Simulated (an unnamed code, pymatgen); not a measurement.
# Powder pattern of NaZr2H2

Space group I4/mmm (no. 139), a = 3.8543 Å, c = 10.8329 Å.

```
site  atom    x  y       z
  4e    Zr    0  0  0.3117
  2a    Na    0  0       0
  4d     H  1/2  0     1/4
```

A made-up structure: cell and coordinates come from a PBEsol relaxation of a made-up starting structure.

Give the powder pattern for neutrons of λ = 1.622 Å, 2θ from 10° to 80° (lines of intensity 0.5 or more; no thermal factor).

| 2θ (°) | d (Å) | I | hkl |
| --- | --- | --- | --- |
| 25.810 | 3.6313 | 1.7 | 101 |
| 34.623 | 2.7254 | 100.0 | 110 |
| 34.850 | 2.7082 | 1.0 | 004 |
| 35.849 | 2.6352 | 81.7 | 103 |
| 38.916 | 2.4346 | 49.5 | 112 |
| 49.774 | 1.9272 | 8.9 | 200 |
| 49.943 | 1.9211 | 21.0 | 114 |
| 50.860 | 1.8886 | 14.9 | 105 |
| 53.383 | 1.8055 | 15.9 | 006 |
| 56.903 | 1.7023 | 0.8 | 211 |
| 62.195 | 1.5702 | 1.5 | 204 |
| 62.846 | 1.5556 | 63.5 | 213 |
| 65.205 | 1.5052 | 3.8 | 116 |
| 68.765 | 1.4361 | 9.1 | 107 |
| 73.045 | 1.3627 | 5.0 | 220 |
| 73.585 | 1.3541 | 7.5 | 008 |
| 73.917 | 1.3489 | 17.1 | 215 |
| 75.979 | 1.3176 | 38.4 | 206 |

The strongest lines are 110 at 34.62°, 103 at 35.85° and 213 at 62.85°. Calculated with pymatgen: kinematic powder neutron diffraction, constant wavelength, bound coherent scattering lengths of natural elements, Lorentz factor 1/(sin² θ cos θ), nuclear scattering alone.

Intensity goes as |F|² × multiplicity × Lorentz factor, with F = Σ b exp(−B s²) × Σ exp 2πi(hx + ky + lz) over the elements, s = sin θ/λ (b in fm):

| hkl | s (Å⁻¹) | Zr: b·T × phase sum | Na: b·T × phase sum | H: b·T × phase sum | abs F | m | L | I |
| --- | --- | --- | --- | --- | --- | --- | --- | --- |
| 110 | 0.183 | 7.16 × (4.00) | 3.63 × (2.00) | -3.74 × (-4.00) | 50.9 | 4 | 11.8 | 100.0 |
| 107 | 0.348 | 7.16 × (1.65) | 3.63 × (2.00) | -3.74 × (0.00) | 19.1 | 8 | 3.8 | 9.1 |
| 213 | 0.321 | 7.16 × (3.67) | 3.63 × (2.00) | -3.74 × (0.00) | 33.6 | 16 | 4.3 | 63.5 |

For 110, |F| is 100 % of what all atoms in phase would give; for 107 it is 38 %.

Measured cost of the runs behind these results (NaZr2H2), all on 4 threads of Intel Xeon Platinum 8488C (Sapphire Rapids), shared host:

| program | run | level | atoms | k-mesh | cutoff | wall time |
| --- | --- | --- | --- | --- | --- | --- |
| pymatgen | neutron powder pattern | – | – | – | – | 1.8 s |
| unnamed code | cell relaxation | PBEsol | 5 | 10×10×10 | 420 eV | 29 s |

[Logs are printed without paths, hosts, clocks, repeated set-up lines and the standing remarks that a program may print on its own settings, such as how far it seeks lower states.]

[A formula made up here can match a known compound.]
